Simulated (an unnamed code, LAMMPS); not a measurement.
# Molecular dynamics of glassy 58SiO2-21B2O3-11Na2O-11K2O (mol %) (65 atoms), part 3 of 3

Aim: follow glassy 58SiO2-21B2O3-11Na2O-11K2O (mol %) (65 atoms) for a short time with forces from DFT, then look at structure and electrons in the last frame.

unnamed code; Kohn-Sham DFT, PBE, PAW (set soft_2), plane waves.

The cell: 11 Si, 8 B, 4 Na, 4 K and 38 O. The quench rate of 20 K/ps far exceeds what a furnace or splat quench reaches. The network of bonds at the start is that of the classical potential that made the cell. Sampling is at Γ alone, for a cell whose shortest periodic width is 10 Å.

So far, density (g/cm³): step 5 (local order late in the run) 2.32.

### 6. Single point at the last frame

The last frame is solved once more, with the analyses that the dynamics left out.

The input, input.yaml:

```yaml
crystal:
  lattice:
    - [9.63941, 0.0, 0.0]
    - [0.0, 9.63941, 0.0]
    - [0.0, 0.0, 9.63941]
  atoms:
    - { symbol: Si, position: [0.47296, 0.04597, 0.2232] }
    - { symbol: Si, position: [0.19649, 0.16539, 0.32174] }
    - { symbol: Si, position: [0.90194, 0.83962, 0.56532] }
    - { symbol: Si, position: [0.71258, 0.075, 0.63277] }
    - { symbol: Si, position: [0.16857, 0.00238, 0.60242] }
    - { symbol: Si, position: [0.48526, 0.36218, 0.85848] }
    - { symbol: Si, position: [0.73505, 0.7022, 0.02722] }
    - { symbol: Si, position: [0.81535, 0.0107, 0.93601] }
    - { symbol: Si, position: [0.19891, 0.26526, 0.79599] }
    - { symbol: Si, position: [0.66068, 0.66576, 0.61905] }
    - { symbol: Si, position: [0.14065, 0.07671, 0.0141] }
    - { symbol: B, position: [0.82578, 0.43409, 0.01578] }
    - { symbol: B, position: [0.35545, 0.9064, 0.92698] }
    - { symbol: B, position: [0.71334, 0.38481, 0.63679] }
    - { symbol: B, position: [0.65649, 0.22051, 0.08335] }
    - { symbol: B, position: [0.47611, 0.6546, 0.86121] }
    - { symbol: B, position: [0.49619, 0.78147, 0.39579] }
    - { symbol: B, position: [0.43487, 0.97443, 0.68754] }
    - { symbol: B, position: [0.9426, 0.38958, 0.78055] }
    - { symbol: Na, position: [0.80517, 0.62171, 0.3785] }
    - { symbol: Na, position: [0.95283, 0.34945, 0.45307] }
    - { symbol: Na, position: [0.47934, 0.72541, 0.13433] }
    - { symbol: Na, position: [0.73226, 0.94025, 0.30307] }
    - { symbol: K, position: [0.06238, 0.70613, 0.8727] }
    - { symbol: K, position: [0.26152, 0.53041, 0.53622] }
    - { symbol: K, position: [0.14746, 0.80482, 0.24094] }
    - { symbol: K, position: [0.49442, 0.41821, 0.25893] }
    - { symbol: O, position: [0.74572, 0.36441, 0.10589] }
    - { symbol: O, position: [0.52624, 0.28168, 0.00414] }
    - { symbol: O, position: [0.96674, 0.73882, 0.44802] }
    - { symbol: O, position: [0.80962, 0.98048, 0.52368] }
    - { symbol: O, position: [0.36281, 0.16014, 0.29039] }
    - { symbol: O, position: [0.8058, 0.74521, 0.66914] }
    - { symbol: O, position: [0.62053, 0.38025, 0.75503] }
    - { symbol: O, position: [0.15578, 0.31219, 0.37119] }
    - { symbol: O, position: [0.40379, 0.68085, 0.36893] }
    - { symbol: O, position: [0.7207, 0.23542, 0.5867] }
    - { symbol: O, position: [0.61009, 0.65697, 0.94135] }
    - { symbol: O, position: [0.83054, 0.8325, 0.94773] }
    - { symbol: O, position: [0.14202, 0.04563, 0.44028] }
    - { symbol: O, position: [0.9795, 0.03939, 0.97498] }
    - { symbol: O, position: [0.8967, 0.35639, 0.90517] }
    - { symbol: O, position: [0.14026, 0.09065, 0.18306] }
    - { symbol: O, position: [0.85958, 0.41766, 0.65991] }
    - { symbol: O, position: [0.66715, 0.51117, 0.54358] }
    - { symbol: O, position: [0.31452, 0.93683, 0.62431] }
    - { symbol: O, position: [0.18781, 0.22951, 0.9585] }
    - { symbol: O, position: [0.21533, 0.94369, 0.95385] }
    - { symbol: O, position: [0.41125, 0.51957, 0.87949] }
    - { symbol: O, position: [0.04644, 0.89631, 0.64856] }
    - { symbol: O, position: [0.49151, 0.90918, 0.3332] }
    - { symbol: O, position: [0.85249, 0.57505, 0.02289] }
    - { symbol: O, position: [0.79524, 0.04228, 0.77159] }
    - { symbol: O, position: [0.36079, 0.2947, 0.76949] }
    - { symbol: O, position: [0.52821, 0.68892, 0.72364] }
    - { symbol: O, position: [0.7159, 0.74597, 0.1816] }
    - { symbol: O, position: [0.42857, 0.98243, 0.82784] }
    - { symbol: O, position: [0.15177, 0.14643, 0.68965] }
    - { symbol: O, position: [0.08449, 0.3951, 0.7532] }
    - { symbol: O, position: [0.43471, 0.95737, 0.08344] }
    - { symbol: O, position: [0.7157, 0.12756, 0.9916] }
    - { symbol: O, position: [0.55212, 0.01221, 0.62233] }
    - { symbol: O, position: [0.37221, 0.74891, 0.9264] }
    - { symbol: O, position: [0.61156, 0.15344, 0.21555] }
    - { symbol: O, position: [0.61722, 0.75827, 0.47564] }
kpoints:
  mp_grid: { grid: [1, 1, 1] }
hamiltonian:
  xc: pbe
scf:
  occupations: { method: fixed }
output:
  forces: true
  stress: true
  populations: true
  dos:
    method: { smearing: { sigma: 0.08 } }
    de: 0.1
    projected: { site_lists: { B: [B], K: [K], Na: [Na], O: [O], Si: [Si] } }
  eigenvalues: true
  write_density: true
  write_potential: true
  volumetric_format: npy
  elf: true
```

Started as:

```
> dft run input.yaml --threads 4 --pin off --max-ram 8192MiB --backend cpu --events-out ev --progress --plain --runs-dir out
```

Numbers of over 12 decimals in the logs are rounded to 6 here.

What it wrote:

```text
[...]
Crystal: 65 atoms, lattice volume = 895.677 Å³
Basis set: ecut = 420 eV, 17461 PW (Γ), exchange–correlation on 144×144×144 points (8 copies of the dense FFT grid, shifted against one another)
Bands: 249, of which v1, the nominal top of the filled ones, is band 184 counted from 1 (183 counted from 0)
Symmetry: 1 space group operations
[...]
k-points: 1
[...]
SCF iter   1: F=—  HF=-41961.198135 eV  |F-HF|=—  |Δ(HF+E_count)|=         —  Δρ=2.33e-3  dr2=4.49e-2  ethr=1.77e-3  ⟨swp⟩=5.0  Hψ=887  notcnv=0  defer=63
[...]
SCF iter   9: F=-41961.207334 eV  HF=-41961.207334 eV  |F-HF|=1.02e-8  |Δ(HF+E_count)|=   6.05e-9  Δρ=1.71e-6  dr2=2.70e-8  ethr=2.72e-11  ⟨swp⟩=21.0  Hψ=2527  notcnv=0
SCF 1 converged in 9 iterations: F = -41961.207334 eV  dr2 = 2.70e-8
[...]
WARN: The input density's exchange-correlation potential varies sharply where the density is thin. Do not read a vacuum level from v_tot or v_xc, or from such a field of the output density. On a cell that repeats whose density bears no net charge and no dipole along the vacuum's axis use v_es (v_loc + v_h of the components); [...]
SCF converged after 9 iterations
Free energy (F): -41961.207334 eV
[...]
Internal energy: -41961.207334 eV  (E = F + TS)
E sigma→0 (E₀):  -41961.207334 eV
Fermi energy:    2.973777 eV
[...]
--- Forces (eV/Å), atoms counted from 1 ---
  atom   1  Si    -0.72075592    -0.91105504    -0.78472722
  atom   2  Si     0.29510240    -1.50317654     1.19651581
  atom   3  Si     1.90153028     0.15396894    -0.39814916
  atom   4  Si    -0.58844167    -0.06564569    -0.61196488
  atom   5  Si    -2.27999465     1.33747587    -0.83779015
  atom   6  Si     2.16021045     1.92841386     0.38121138
  atom   7  Si     3.72179360     1.95598062    -0.14660031
  atom   8  Si     2.36826281    -1.61798331    -1.36561739
  atom   9  Si    -0.61520944     1.04641866    -0.83339755
  atom  10  Si    -2.65125008     1.17717953    -0.36914945
  atom  11  Si    -2.51481746     0.87604502     0.89034618
  atom  12  B      0.66488469    -1.27040988    -1.56019259
  atom  13  B      1.91328984    -1.44962813     1.22899480
  atom  14  B     -0.98282019    -0.68129848     1.41181334
[...]
atom  64  O      0.28490037    -0.18777969    -0.43361698
  atom  65  O      0.35627732    -0.07867499     0.53634032
  max |Σ_I F_I| component: 5.31e-5 eV/Å
--- Stress (GPa, compression-positive) ---
        1.586964       0.085415       0.240757
        0.085420      -2.507395       1.648673
        0.240758       1.648678       3.011093
  P = ⅓ Tr σ = 0.6969 GPa (6.969 kbar)
--- Band table (eV) ---
[...]
--- Löwdin populations: 65 sites ---
  site symbol       q [e]
     0     Si      2.3560
     1     Si      2.3156
     2     Si      2.3511
[...]
64      O      6.6534
  spilling = 0.009910 (of n_electrons = 368.000000)
```

Elapsed: 8.1 s, on 4 threads of Arm Neoverse V2, shared host; peak memory 1.1 GiB; 30 s of CPU time.

The program notes that the exchange-correlation potential is rough where the density is thin.

Read from the output:

```yaml
free_energy: -41961.2073 eV
free_energy_per_atom: -645.5570 eV/atom
scf_cycles: 9
pressure: 0.6969 GPa
r_m_s_force_component: 1.017 eV/Å
longest_force: 4.207 eV/Å
fermi_energy: 2.974 eV
spacing_of_highest_filled_and_lowest_empty_level: 3.709 eV
spilling_of_the_projection: 0.00991
```

Length of the force by element:

| element | coordination | atoms | mean length of the force (eV/Å) | spread | least | most |
| --- | --- | --- | --- | --- | --- | --- |
| B | all | 8 | 1.97 | 0.618 | 0.786 | 2.82 |
| K | all | 4 | 0.326 | 0.0895 | 0.226 | 0.456 |
| Na | all | 4 | 0.813 | 0.510 | 0.368 | 1.68 |
| O | all | 38 | 1.39 | 0.675 | 0.441 | 2.97 |
| Si | all | 11 | 2.40 | 0.924 | 0.852 | 4.21 |

Löwdin charges by element (they lack the spilled electrons, 0.056 e an atom on average):

```
element  coordination  atoms  mean charge (e)  spread   least    most
      B           all      8            0.598  0.0348   0.534   0.651
      K           all      4            0.878  0.0035   0.872   0.882
     Na           all      4            0.820  0.0152   0.796   0.837
      O           all     38           -0.703   0.139  -0.982  -0.391
     Si           all     11             1.71  0.0477    1.64    1.77
```

Density of states as counts of states in windows of 1 eV (from the Fermi level), total and the larger projections:

```
from (eV)  to (eV)  total   O p  Si p  B p   O s   K p
      -18      -17   15.0   0.2   1.3  1.5  11.5   0.0
      -17      -16   12.4   0.2   1.1  0.9   9.5   0.0
      -16      -13    0.0   0.0   0.0  0.0   0.0   0.0
      -13      -12   20.9   0.1   0.0  0.0   0.0  20.7
      -12      -11    3.1   0.0   0.0  0.0   0.0   3.0
      -11      -10    0.0   0.0   0.0  0.0   0.0   0.0
      -10       -9    6.4   4.3   0.2  0.1   0.2   0.0
       -9       -8   11.6   7.9   0.5  0.6   0.4   0.0
       -8       -7   13.4   9.4   1.0  1.0   0.5   0.0
       -7       -6   16.9  12.3   2.1  1.7   0.3   0.0
       -6       -5   17.9  13.2   2.0  1.9   0.3   0.0
       -5       -4   19.0  14.6   1.2  1.8   0.9   0.0
       -4       -3   31.6  26.7   1.5  0.9   1.4   0.0
       -3       -2   39.7  36.3   1.0  0.5   0.8   0.0
       -2       -1   36.2  34.0   0.6  0.3   0.4   0.0
       -1        0   34.6  33.2   0.4  0.2   0.2   0.0
        0        1    0.6   0.6   0.0  0.0   0.0   0.0
        1        3    0.0   0.0   0.0  0.0   0.0   0.0
        3        4    2.0   0.1   0.0  0.0   0.3   0.0
        4        5    0.0   0.0   0.0  0.0   0.0   0.0
```

The curve was stored every 0.100 eV, coarse against its broadening of 0.08 eV, so these counts are rough.

With fixed occupations the program's Fermi level is the highest filled level; weight inside the gap is the broadening of levels at its edges.

Between -26 and -18 eV lie 73 more states.

The stored curve holds about 352 of the 368 electrons; the rest, give or take the few that broadening carries across the Fermi level, lie in deeper levels below its range.

The levels nearest the highest filled one (over half full), pooled over k-points and spins:

| level less the highest filled one (eV) | occupation |
| --- | --- |
| -0.443 | 2 |
| -0.347 | 2 |
| -0.207 | 2 |
| -0.156 | 2 |
| -0.0331 | 2 |
| 0 | 2 |
| 3.71 | 0 |
| 5.19 | 0 |
| 5.32 | 0 |
| 5.57 | 0 |
| 5.86 | 0 |
| 5.98 | 0 |

Valence density in the bc plane at fractional x = 0.476, with atoms of Si and B and Na and K and O within 0.2 Å of it. It is the smooth field of the valence electrons, not physical close to the nuclei.

Ten steps, logarithmic in the rise over the least value, from '0' (0 e/Å³) to '9' (16 e/Å³), each cell a mean:
```
100002455421111111122110111
110001233322334322332211112
421000122112445433332111234
631000112112344433332101246
531000122212222223432101246
421000112221111124553100234
321000011110000024654100123
432000000000000013443100134
542100000000000011221000134
432000000000000000000000123
211000000000000000000000011
000000000000000000011100000
000000000000000001122211100
000000000000000012333223321
100000000011100023444345653
211111000234321013444346775
322221001456642012222235775
211221102467652001111123443
101221001466642000122101222
321211000234421001587411123
432110000111100002799611355
531000122100000001588412466
421001344310000000132102466
210002466421000000111001233
```
Columns run along b (9.6 Å), rows up along c (9.6 Å). Atoms in or near the plane, at fractional coordinates: Si at (0.05, 0.22), Si at (0.36, 0.86), B at (0.65, 0.86), B at (0.78, 0.40), Na at (0.73, 0.13), K at (0.42, 0.26), O at (0.91, 0.33).

Electrostatic potential energy in the bc plane at fractional x = 0.476, with atoms of Si and B and Na and K and O within 0.2 Å of it. With pseudopotentials it is smooth inside the atoms' cores, unlike the true potential.

Values in eV, 13 rows by 16 columns, each cell a mean:
```
 10  10  10   8  -8 -12  -7   4   6   4  -3   2   7   8   7   8
  0  10  10   7 -10 -43 -41  -9  -9 -13 -43 -22   5   8   7  -6
 -8   9   9   7  -3 -26 -24   0   6   0 -19  -9   7   9   6 -14
-11   6   9   9   7   5   5   8   9   8  -7 -15   7   8   0 -23
-13   6   9  10   9   9   9   9   9   9   8   7   9   8   1 -19
  5   9   9   9   9   9   8   8   8   8   9   9   9   8   8   6
 10  10   9   9   9   8   8   8   8   9   9   6   0   3   8  10
  9   8   9   9   8   6   5   5   7   9   6  -9 -40 -21  -5   4
 -1   0   6   8   7   0 -15 -12   3   8   4  -3 -18 -16 -40 -23
-40 -36  -3   7   6 -12 -41 -36  -4   6   6   5   4   5  -7 -14
-37 -34  -3   7   7   0 -15 -12   2   4  -2 -26 -15   5   6  -8
 -7   2   6   9   8   8   6   6   6   5  -5 -36 -23   5  -1 -25
  6  10  10   6 -14  -1   8   8   9   8   5   3   5   8   4  -7
```
Columns run along b (9.6 Å; values clipped at the 3rd and 97th percentile), rows up along c (9.6 Å). Atoms in or near the plane, at fractional coordinates: Si at (0.05, 0.22), Si at (0.36, 0.86), B at (0.65, 0.86), B at (0.78, 0.40), Na at (0.73, 0.13), K at (0.42, 0.26), O at (0.91, 0.33).

Mean Löwdin charges: B +0.60, K +0.88, Na +0.82, O -0.70, Si +1.71 e (they miss 0.99 % of the electrons, so they add up to more than the cell's charge).

A closer look about Si7, which bears the longest force: 8 atoms, nearest first, numbered in the order of the input, with positions taken from that point.

```
atom      x      y      z  distance (Å)  bonds  Löwdin charge (e)     Fx     Fy  Fz (eV/Å)
 Si7   0.00   0.00   0.00          0.00      4               1.64   3.72   1.96      -0.15
 O38  -1.20  -0.44  -0.83          1.53      3              -0.69  -2.14  -0.92      -0.24
 O56  -0.18   0.42   1.49          1.56      4              -0.98  -0.59   0.07       1.65
 O52   1.13  -1.23  -0.04          1.67      3              -0.64   0.64  -0.94      -0.31
 O39   0.92   1.26  -0.77          1.74      3              -0.80  -1.71   1.15       0.88
Na22  -2.46   0.22   1.03          2.68      6               0.83  -0.42   0.34       0.20
 B12   0.87  -2.58  -0.11          2.73      3               0.63   0.66  -1.27      -1.56
 B16  -2.50  -0.46  -1.60          3.00      4               0.57   0.40   0.15       0.66
```

The column of bonds counts only the pairs O-Si within 2.16 Å, O-B within 1.83 Å, O-K within 3.48 Å, O-Na within 2.77 Å; other neighbours, such as metal atoms beside each other in a compound, aren't counted, and periodic images can show an atom twice.

### 7. Outcome

| Item | Value |
| --- | --- |
| mean temperature, second half | 564.2 K |
| temperature swing, second half | 39.4 K |
| mean pressure, second half | -0.2427 GPa |
| slope of the conserved energy against time, by least squares | -0.009 meV/atom/ps |
| free energy per atom | -645.5570 eV/atom |
| pressure | 0.6969 GPa |
| r.m.s. force component | 1.017 eV/Å |
| gap (highest filled to lowest empty level) | 3.709 eV |
| wall time of the 3 DFT runs | 32 min |

What this shows: Over the second half of 652 fs the temperature averages 564 K with swings of 39 K r.m.s. The conserved energy stays within 0.18 meV/atom, peak to peak. The mean temperature of 564 K lies well off the 300 K of the input: without a thermostat, the energy that the start releases heats the cell. The run spans 0.65 ps, too short for its means to be equilibrium values. 90 % of the oxygens bridge two formers (Si and B) and 10 % are non-bridging. Between filled and empty levels lie 3.71 eV (at Γ alone); a semilocal functional tends to put such gaps too low. In a disordered cell it changes from sample to sample, and tail or defect levels can set it.

**Limits.** The stress is far from hydrostatic: its diagonal is 1.6, -2.5, 3.0 GPa, compression counted positive. The pressure of a single frame lacks the kinetic term, about 0.57 GPa here.

[Logs are printed without paths, hosts, clocks, repeated set-up lines and the standing remarks that a program may print on its own settings, such as how far it seeks lower states.]

[Hosts, paths, dates, database ids (printed as entryN), source tags and the programs' standing remarks are cut or masked in the printed files.]
